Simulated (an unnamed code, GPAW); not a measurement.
# Screening of a field by OH/Ti(0001)

Wanted: the out-of-plane polarisability of OH/Ti(0001).

Method: unnamed-code plane waves; slab in vacuum with a dipole correction, relaxation; PAW set soft_1, in the first sound run; inputs show where later runs differ, in GPAW 26.7.0 and the unnamed code.

This is a report of a sequence of runs, with most program output left out.

## Step 1: Set-up

The cell holds 20 atoms: 16 Ti, 2 O and 2 H. Cell: a = 5.900 Å, b = 5.900 Å, c = 25.492 Å, α = 90.0°, β = 90.0°, γ = 60.0°. Vacuum lies along c.

## Step 2: Relaxing the atoms

The atoms are relaxed first, since the surface dipole, and with it the work function, follows the positions of the outer layers. The lowest 8 atoms are held at bulk positions and keep their forces.

input.yaml reads:

```yaml
crystal:
  lattice:
    - [5.9, 0.0, 0.0]
    - [2.95, 5.1095498823, 0.0]
    - [0.0, 0.0, 25.492418989]
  atoms:
    - { symbol: Ti, position: [0.3333333334, 0.3333333334, 0.3138187868] }
    - { symbol: Ti, position: [0.0, 0.0, 0.4057010049] }
    - { symbol: Ti, position: [0.3333333334, 0.3333333334, 0.4975832229] }
    - { symbol: Ti, position: [0.0, 0.0, 0.5894654409] }
    - { symbol: Ti, position: [0.3333333334, 0.8333333333, 0.3138187868] }
    - { symbol: Ti, position: [0.0, 0.5, 0.4057010049] }
    - { symbol: Ti, position: [0.3333333334, 0.8333333333, 0.4975832229] }
    - { symbol: Ti, position: [0.0, 0.5, 0.5894654409] }
    - { symbol: Ti, position: [0.8333333334, 0.3333333334, 0.3138187868] }
    - { symbol: Ti, position: [0.5, 0.0, 0.4057010049] }
    - { symbol: Ti, position: [0.8333333334, 0.3333333334, 0.4975832229] }
    - { symbol: Ti, position: [0.5, 0.0, 0.5894654409] }
    - { symbol: Ti, position: [0.8333333334, 0.8333333333, 0.3138187868] }
    - { symbol: Ti, position: [0.5, 0.5, 0.4057010049] }
    - { symbol: Ti, position: [0.8333333334, 0.8333333333, 0.4975832229] }
    - { symbol: Ti, position: [0.5, 0.5, 0.5894654409] }
    - { symbol: O, position: [0.3333333333, 0.3333333333, 0.6477384118] }
    - { symbol: O, position: [0.8333333333, 0.3333333333, 0.6477384118] }
    - { symbol: H, position: [0.3333333333, 0.3333333333, 0.6861812132] }
    - { symbol: H, position: [0.8333333333, 0.3333333333, 0.6861812132] }
kpoints:
  mp_grid: { grid: [6, 6, 1] }
hamiltonian:
  xc: pbe
  pseudopotentials: { kind: paw, paw: { folder: soft_1 } }
scf:
  occupations: { method: fermi_dirac, width: 0.1 }
efield:
  axis: 3
  dipole_correction: true
  ramp_width: 0.05
relax:
  f_tol: 0.02
  max_steps: 60
  constraints: [{ sites: [0, 1, 4, 5, 8, 9, 12, 13] }]
output:
  write_potential: true
  write_density: true
  volumetric_format: npy
```

Run with:

```bash
$ dft run input.yaml --threads 4 --pin off --max-ram 8192MiB --backend cpu --events-out ev --progress --plain --runs-dir out
```

Run time: 4.9 min. Hardware: 4 threads of Arm Neoverse V1, shared host; peak memory 2.4 GiB; 19 min of CPU time.

This run has no spin polarisation, although Ti can carry a moment.

The steps of the relaxation:

```tsv
step	energy less that of the first step (eV)	largest force component (eV/Å)
1	0.0000	1.2662
2	-0.5899	0.5475
3	-0.6949	0.1150
4	-0.7055	0.0858
5	-0.7086	0.0743
6	-0.7090	0.0085
7	-0.7090	0.0088
```

The run keeps the 4 symmetry operations that it works with, so distortions that break them were not tested.

The atoms that moved most (Å):

```tsv
atom	dx	dy	dz	length
H19	0.000	-0.289	-0.293	0.412
H20	0.000	-0.289	-0.293	0.412
O17	0.000	-0.148	-0.277	0.314
O18	0.000	-0.148	-0.277	0.314
Ti4	0.000	-0.018	-0.144	0.146
Ti12	0.000	-0.018	-0.144	0.146
Ti11	0.000	0.045	0.091	0.102
Ti3	0.000	0.045	0.091	0.102
```

This step gave:

```
free energy             : -41158.7102 eV
smearing term TS        : 0.9299 eV
symmetry operations     : 4
upper work function     : 2.238 eV
lower work function     : 4.419 eV
dipole along the normal : 0.3633 e·Å
dipole field            : 0.08555 V/Å
vacuum level above      : 5.373 eV
vacuum level below      : 7.554 eV
```

The electrostatic potential energy of an electron (with the applied field's), less the Fermi level, planar mean oscillates, so the rows of the table below give means over windows of 2.41 Å about each position, cut where the curve ends. Its maxima inside the range that stand out by 2 % of the span (Å: eV): 1.6: 4.42, 9.2: -0.190, 11.5: -0.186, 13.9: -0.935. Its minima: 7.9: -14.0, 10.3: -13.9, 12.7: -13.8, 15.0: -14.1.

Table of electrostatic potential energy of an electron (with the applied field's), less the Fermi level, planar mean by z; means over each step:

```tsv
z (Å)	electrostatic potential energy of an electron (with the applied field's), less the Fermi level, planar mean (eV)
1.21	4.27
3.62	4.41
6.03	2.71
8.44	-7.33
10.85	-7.12
13.26	-7.68
15.67	-7.38
18.08	1.71
20.48	2.23
22.90	2.24
25.30	2.41
```

Valence density, planar mean against z:

z (Å), valence density, planar mean (e/Å³) and a bar:
```
      3.5       0.00 
      4.0       0.00 
      4.5       0.00 
      5.0       0.00 
      5.5       0.01 
      6.0       0.02 
      6.5       0.04 #
      7.0       0.11 ##
      7.5       0.64 #############
      8.0       1.51 ##############################
      8.5       0.66 #############
      9.0       0.21 ####
      9.5       0.25 #####
     10.0       1.02 ####################
     10.5       1.40 ############################
     11.0       0.39 ########
     11.5       0.18 ####
     12.0       0.31 ######
     12.5       1.25 #########################
     13.0       1.20 ########################
     13.5       0.31 ######
     14.0       0.23 #####
     14.5       0.74 ###############
     15.0       1.48 #############################
     15.5       0.68 #############
     16.0       0.48 ##########
     16.5       0.38 ########
     17.0       0.13 ###
     17.5       0.04 #
     18.0       0.01 
     18.5       0.00 
     19.0       0.00 
     19.5       0.00 
     20.0       0.00
```

The relaxation lowered the energy of the cell by 0.709 eV.

## Step 3: Plane waves, PBE

With the geometry fixed, the planar mean of the potential gives the vacuum level on each side.

This step: GPAW, PAW setups; slab in vacuum (GPAW 26.7.0).

run.py reads:

```python
import json
import numpy as np
from ase import Atoms
from gpaw import GPAW, PW

slab = Atoms(
    ['Ti', 'Ti', 'Ti', 'Ti', 'Ti', 'Ti', 'Ti', 'Ti', 'Ti', 'Ti', 'Ti', 'Ti', 'Ti', 'Ti', 'Ti', 'Ti', 'O', 'O', 'H', 'H'],
    positions=[
        [2.95000, 1.70318, 8.00000],
        [0.00000, 0.00000, 10.34230],
        [2.95000, 1.74863, 12.77610],
        [0.00000, -0.01807, 14.88251],
        [4.42500, 4.25796, 8.00000],
        [1.47500, 2.55477, 10.34230],
        [4.42500, 4.23575, 12.69522],
        [1.47500, 2.62854, 15.07140],
        [5.90000, 1.70318, 8.00000],
        [2.95000, 0.00000, 10.34230],
        [5.90000, 1.74863, 12.77610],
        [2.95000, -0.01807, 14.88251],
        [7.37500, 4.25796, 8.00000],
        [4.42500, 2.55477, 10.34230],
        [7.37500, 4.23575, 12.69522],
        [4.42500, 2.62854, 15.07140],
        [2.95000, 1.55481, 16.23589],
        [5.90000, 1.55481, 16.23589],
        [2.95000, 1.41439, 17.19918],
        [5.90000, 1.41439, 17.19918]],
    cell=[[5.9, 0.0, 0.0], [2.95, 5.10955, 0.0], [0.0, 0.0, 25.49242]],
    pbc=[True, True, False])

slab.calc = GPAW(mode=PW(500), xc='PBE', kpts={'size': (6, 6, 1), 'gamma': True},
                 occupations={'name': 'fermi-dirac', 'width': 0.1}, nbands='160%',
                 convergence={'density': 1e-05}, maxiter=200,
                 poissonsolver={'dipolelayer': 'xy'},
                 symmetry={'tolerance': 1e-3}, txt='slab.txt')
result = {}
energy = slab.get_potential_energy()
fermi = slab.calc.get_fermi_level()
v = slab.calc.get_electrostatic_potential().mean((0, 1)) - fermi
n = slab.calc.get_pseudo_density().mean((0, 1))
L = slab.cell[2, 2]
z = np.arange(len(v)) * L / len(v)
low, high = slab.positions[:, 2].min(), slab.positions[:, 2].max()
below, above = np.interp([low - 5.8, high + 5.8], z, v)
slopes = [np.interp(x, z, np.gradient(v, z)) for x in (low - 5.8, high + 5.8)]
eps = np.array([[slab.calc.get_eigenvalues(k, s) for k in range(len(slab.calc.get_ibz_k_points()))]
                for s in range(slab.calc.get_number_of_spins())]) - fermi
top, bottom = eps[eps < 0].max(), eps[eps > 0].min()
dipole = slab.get_dipole_moment()[2]
print(f'energy {energy:.4f} eV, Fermi level {fermi:.4f} eV, dipole {dipole:.5f} e A')
print(f'potential 5.8 A off the faces, from the Fermi level: lower {below:.4f} eV, upper {above:.4f} eV')
print(f'slope of the potential there: lower {slopes[0]:.5f}, upper {slopes[1]:.5f} eV/A')
print(f'nearest levels on the mesh: {top:.4f} and {bottom:.4f} eV')
print('magnetic moment', round(slab.get_magnetic_moment(), 3))
result.update(energy=energy, fermi=fermi, dipole=dipole, below=below, above=above, slopes=slopes, edges=[top, bottom],
              z=z.tolist(), v=v.tolist(), n=n.tolist(), positions=slab.positions.tolist(),
              forces=slab.get_forces(apply_constraint=False).tolist(), moments=slab.get_magnetic_moments().tolist())
json.dump(result, open('result.json', 'w'))
```

Run with:

```bash
$ OMP_NUM_THREADS=1 OPENBLAS_NUM_THREADS=1 python run.py
```

Numbers from this step:

```yaml
dipole_along_the_normal: 0.3622 e·Å
levels_nearest_the_fermi_level_on_the_mesh: -7.63e-4, 0.008806 eV from the Fermi level
upper_work_function: 2.246 eV
lower_work_function: 4.422 eV
```

The electrostatic potential energy of an electron (without an applied field's), less the Fermi level, planar mean oscillates, so the rows of the table below give means over windows of 2.36 Å about each position, cut where the curve ends. Its maxima inside the range that stand out by 2 % of the span (Å: eV): 1.5: 4.42, 9.2: -0.186, 11.5: -0.133, 13.9: -0.914, 15.9: -4.54. Its minima: 8.0: -19.6, 10.4: -19.4, 12.7: -19.3, 15.0: -19.3, 16.1: -5.52.

The electrostatic potential energy of an electron (without an applied field's), less the Fermi level, planar mean by z; means over each step:

```tsv
z (Å)	electrostatic potential energy of an electron (without an applied field's), less the Fermi level, planar mean (eV)
1.18	4.33
3.54	4.41
5.90	3.18
8.26	-8.38
10.62	-8.19
12.98	-8.40
15.34	-9.64
17.70	1.43
20.06	2.23
22.42	2.25
24.78	2.31
```

The pseudo valence density, planar mean oscillates, so the rows of the table below give means over windows of 2.27 Å about each position, cut where the curve ends. Its maxima inside the range that stand out by 2 % of the span (Å: e/Å³): 7.9: 1.59, 10.4: 1.61, 12.7: 1.56, 14.9: 1.54, 16.2: 0.534. Its minima: 9.3: 0.193, 11.5: 0.180, 13.8: 0.217, 15.9: 0.429.

Table of pseudo valence density, planar mean by z; means over each step:

z (Å), pseudo valence density, planar mean (e/Å³) and a bar:
```
     3.41       0.00 
     5.68       0.02 #
     7.95       0.68 ############################
    10.22       0.69 #############################
    12.49       0.69 #############################
    14.76       0.73 ##############################
    17.03       0.20 ########
    19.30       0.00 
    21.57       0.00
```

Force by atom:

```tsv
atom	x (eV/Å)	y (eV/Å)	z (eV/Å)	size
Ti1	0.000	-0.023	0.583	0.584
Ti2	0.000	0.063	-0.682	0.685
Ti3	0.000	-0.006	-0.005	0.008
Ti4	0.000	-0.035	-0.012	0.037
Ti5	0.000	0.022	0.561	0.561
Ti6	0.000	-0.059	-0.494	0.497
Ti7	0.000	0.005	-0.008	0.009
Ti8	0.000	0.011	0.008	0.013
Ti9	0.000	-0.023	0.584	0.584
Ti10	0.000	0.063	-0.682	0.685
Ti11	0.000	-0.006	-0.005	0.008
Ti12	0.000	-0.035	-0.012	0.037
Ti13	0.000	0.022	0.561	0.561
Ti14	0.000	-0.059	-0.494	0.497
Ti15	0.000	0.005	-0.008	0.009
Ti16	0.000	0.011	0.008	0.013
O17	0.000	0.052	-0.140	0.149
O18	0.000	0.052	-0.140	0.149
H19	0.000	-0.029	0.180	0.182
H20	0.000	-0.029	0.180	0.182
```

The potential is flat to 4.4e-4 eV/Å where it is read, so the vacuum is wide enough. The geometry is the other program's minimum; here the largest force on a free atom is 0.18 eV/Å.

## Step 4: Field on

A uniform field along the normal polarises the slab; the atoms stay fixed, so this is the electronic response alone.

run.py, as its differences from that of step 3:

```diff
@@ -4,2 +4,3 @@
 from gpaw import GPAW, PW
+from gpaw.external import ConstantElectricField
 
@@ -35,2 +36,3 @@
                  poissonsolver={'dipolelayer': 'xy'},
+                 external=ConstantElectricField(-0.2, [0, 0, 1]),
                  symmetry={'tolerance': 1e-3}, txt='slab.txt')
```

This step gave:

```yaml
dipole_along_the_normal: -0.05686 e·Å
levels_nearest_the_fermi_level_on_the_mesh: -8.85e-4, 0.005949 eV from the Fermi level
potential_below_the_slab_the_applied_field_s_own_ramp_left_out: 3.019 eV from the Fermi level
potential_above_the_slab_the_applied_field_s_own_ramp_left_out: 3.359 eV from the Fermi level
```

The electrostatic potential energy of an electron (without an applied field's), less the Fermi level, planar mean by z:

```tsv
z (Å)	electrostatic potential energy of an electron (without an applied field's), less the Fermi level, planar mean (eV)
0.0	3.19
0.5	3.02
1.0	3.02
1.5	3.02
2.0	3.02
2.5	3.02
3.0	3.02
3.5	3.02
4.0	3.01
4.5	3.00
5.0	2.96
5.5	2.83
6.0	2.43
6.5	1.26
7.0	-1.90
7.5	-10.5
8.0	-20.5
8.5	-9.72
9.0	-1.48
9.5	-2.79
10.0	-13.8
10.5	-18.4
11.0	-5.62
11.5	-0.423
12.0	-3.96
12.5	-16.2
13.0	-15.3
13.5	-3.22
14.0	-1.11
14.5	-9.37
15.0	-18.8
15.5	-8.97
16.0	-4.15
16.5	-1.17
17.0	1.94
17.5	2.28
18.0	2.96
18.5	3.18
19.0	3.27
19.5	3.31
20.0	3.33
20.5	3.35
21.0	3.35
21.5	3.36
22.0	3.36
22.5	3.36
23.0	3.36
23.5	3.36
24.0	3.36
24.5	3.36
25.0	3.36
```

Force by atom:

```tsv
atom	x (eV/Å)	y (eV/Å)	z (eV/Å)	size
Ti1	0.000	-0.023	0.581	0.582
Ti2	0.000	0.063	-0.683	0.686
Ti3	0.000	-0.005	-0.007	0.009
Ti4	0.000	-0.039	0.000	0.039
Ti5	0.000	0.022	0.558	0.558
Ti6	0.000	-0.059	-0.494	0.497
Ti7	0.000	0.005	-0.008	0.009
Ti8	0.000	0.012	0.010	0.016
Ti9	0.000	-0.023	0.581	0.582
Ti10	0.000	0.063	-0.683	0.686
Ti11	0.000	-0.005	-0.007	0.009
Ti12	0.000	-0.039	0.000	0.039
Ti13	0.000	0.022	0.558	0.558
Ti14	0.000	-0.059	-0.494	0.498
Ti15	0.000	0.005	-0.008	0.009
Ti16	0.000	0.012	0.010	0.016
O17	-0.001	0.058	-0.144	0.155
O18	-0.001	0.058	-0.144	0.155
H19	0.000	-0.034	0.173	0.177
H20	0.000	-0.034	0.173	0.177
```

The dipole is now -0.0569 e Å, against 0.36 in the run without a field.

## Step 5: Field on

run.py, as its differences from that of step 4:

```diff
@@ -36,3 +36,3 @@
                  poissonsolver={'dipolelayer': 'xy'},
-                 external=ConstantElectricField(-0.2, [0, 0, 1]),
+                 external=ConstantElectricField(-0.1, [0, 0, 1]),
                  symmetry={'tolerance': 1e-3}, txt='slab.txt')
```

Numbers from this step:

```
dipole along the normal                                         : 0.1552 e·Å
levels nearest the Fermi level on the mesh                      : -9.61e-4, 0.007516 eV from the Fermi level
potential below the slab, the applied field's own ramp left out : 3.719 eV from the Fermi level
potential above the slab, the applied field's own ramp left out : 2.787 eV from the Fermi level
```

Table of electrostatic potential energy of an electron (without an applied field's), less the Fermi level, planar mean by z:

```tsv
z (Å)	electrostatic potential energy of an electron (without an applied field's), less the Fermi level, planar mean (eV)
0.0	3.25
0.5	3.72
1.0	3.72
1.5	3.72
2.0	3.72
2.5	3.72
3.0	3.72
3.5	3.72
4.0	3.71
4.5	3.70
5.0	3.65
5.5	3.52
6.0	3.10
6.5	1.90
7.0	-1.31
7.5	-9.97
8.0	-20.0
8.5	-9.29
9.0	-1.11
9.5	-2.46
10.0	-13.6
10.5	-18.1
11.0	-5.44
11.5	-0.299
12.0	-3.89
12.5	-16.2
13.0	-15.3
13.5	-3.30
14.0	-1.24
14.5	-9.55
15.0	-19.0
15.5	-9.25
16.0	-4.48
16.5	-1.56
17.0	1.51
17.5	1.81
18.0	2.46
18.5	2.65
19.0	2.72
19.5	2.76
20.0	2.77
20.5	2.78
21.0	2.78
21.5	2.79
22.0	2.79
22.5	2.79
23.0	2.79
23.5	2.79
24.0	2.79
24.5	2.79
25.0	2.79
```

Force by atom:

```tsv
atom	x (eV/Å)	y (eV/Å)	z (eV/Å)	size
Ti1	0.000	-0.023	0.581	0.581
Ti2	0.000	0.063	-0.683	0.686
Ti3	0.000	-0.005	-0.007	0.008
Ti4	0.000	-0.037	-0.007	0.038
Ti5	0.000	0.022	0.558	0.558
Ti6	0.000	-0.059	-0.495	0.498
Ti7	0.000	0.005	-0.008	0.010
Ti8	0.000	0.012	0.008	0.014
Ti9	0.000	-0.023	0.581	0.581
Ti10	0.000	0.063	-0.683	0.686
Ti11	0.000	-0.005	-0.007	0.008
Ti12	0.000	-0.037	-0.007	0.038
Ti13	0.000	0.022	0.558	0.558
Ti14	0.000	-0.059	-0.495	0.498
Ti15	0.000	0.005	-0.008	0.010
Ti16	0.000	0.012	0.008	0.014
O17	-0.001	0.055	-0.140	0.151
O18	-0.001	0.055	-0.140	0.151
H19	0.000	-0.032	0.176	0.179
H20	0.000	-0.032	0.176	0.179
```

The dipole is now 0.155 e Å, against 0.36 in the run without a field.

## Step 6: Field on

run.py, as its differences from that of step 5:

```diff
@@ -36,3 +36,3 @@
                  poissonsolver={'dipolelayer': 'xy'},
-                 external=ConstantElectricField(-0.1, [0, 0, 1]),
+                 external=ConstantElectricField(-0.05, [0, 0, 1]),
                  symmetry={'tolerance': 1e-3}, txt='slab.txt')
```

## Step 7: Field on

run.py, as its differences from that of step 6:

```diff
@@ -36,3 +36,3 @@
                  poissonsolver={'dipolelayer': 'xy'},
-                 external=ConstantElectricField(-0.05, [0, 0, 1]),
+                 external=ConstantElectricField(0.05, [0, 0, 1]),
                  symmetry={'tolerance': 1e-3}, txt='slab.txt')
```

The electrostatic potential energy of an electron (without an applied field's), less the Fermi level, planar mean oscillates, so the rows of the table below give means over windows of 2.36 Å about each position, cut where the curve ends. Its maxima inside the range that stand out by 2 % of the span (Å: eV): 1.5: 4.78, 9.2: -0.00583, 11.5: -0.0724, 13.9: -0.971, 15.9: -4.70. Its minima: 8.0: -19.4, 10.4: -19.3, 12.7: -19.3, 15.0: -19.4, 16.1: -5.69.

The electrostatic potential energy of an electron (without an applied field's), less the Fermi level, planar mean by z; means over each step:

z (Å), electrostatic potential energy of an electron (without an applied field's), less the Fermi level, planar mean (eV) and a bar from the least value:
```
     1.18        4.7 ##############################
     3.54        4.8 ##############################
     5.90        3.5 ###########################
     8.26       -8.2 ###
    10.62       -8.1 ###
    12.98       -8.4 ###
    15.34       -9.8 
    17.70        1.2 #######################
    20.06        2.0 ########################
    22.42        2.0 ########################
    24.78        2.1 ########################
```

## Step 8: Field on

run.py, as its differences from that of step 7:

```diff
@@ -36,3 +36,3 @@
                  poissonsolver={'dipolelayer': 'xy'},
-                 external=ConstantElectricField(0.05, [0, 0, 1]),
+                 external=ConstantElectricField(0.1, [0, 0, 1]),
                  symmetry={'tolerance': 1e-3}, txt='slab.txt')
```

[end of part 1 of 2]

[Logs are printed without paths, hosts, clocks, repeated set-up lines and the standing remarks that a program may print on its own settings, such as how far it seeks lower states.]

[Hosts, paths, dates, database ids (printed as entryN), source tags and the programs' standing remarks are cut or masked in the printed files.]
